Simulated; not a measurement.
```xyz
5
Lattice="3.783 0.000 0.000 0.000 3.783 0.000 0.000 0.000 3.919" Properties=species:S:1:pos:R:3 pbc="T T T" subject="Co2Rh2C: relaxing a made-up structure" method="DFT, PBEsol, plane-wave PAW, files of the set soft_1, scalar-relativistic, ferromagnetic start, cell and ions relaxed at zero pressure; PAW set soft_1" program="unnamed code" settings="cutoff 420 eV, 7×7×7 k-mesh, Fermi-Dirac occupations, smearing width 0.05 eV, collinear spin, PAW set soft 1, starting moments 0.6 0.6 2 2 0 μB" cost="1 run, 18 s in all on 4 threads of Arm Neoverse V2, shared host (the runs of this entry)" notes="The run is spin-polarised, with a total moment of 3.80 μB a cell (absolute 4.07)." space_group_relaxed="P4/mmm" conventional_cell="a = 3.783, b = 3.783, c = 3.919 Å; α = 90.0°, β = 90.0°, γ = 90.0°" volume_per_atom="11.21 Å³ (guess 10.89)" total_moment="3.80 μB in the cell of 5 atoms"
Rh    1.891    1.891    0.000
Rh    0.000    0.000    0.000
Co    0.000    1.891    1.959
Co    1.891    0.000    1.959
C     1.891    1.891    1.959
```

[Logs are printed without paths, hosts, clocks, repeated set-up lines and the standing remarks that a program may print on its own settings, such as how far it seeks lower states.]

[Hosts, paths, dates, database ids (printed as entryN), source tags and the programs' standing remarks are cut or masked in the printed files.]
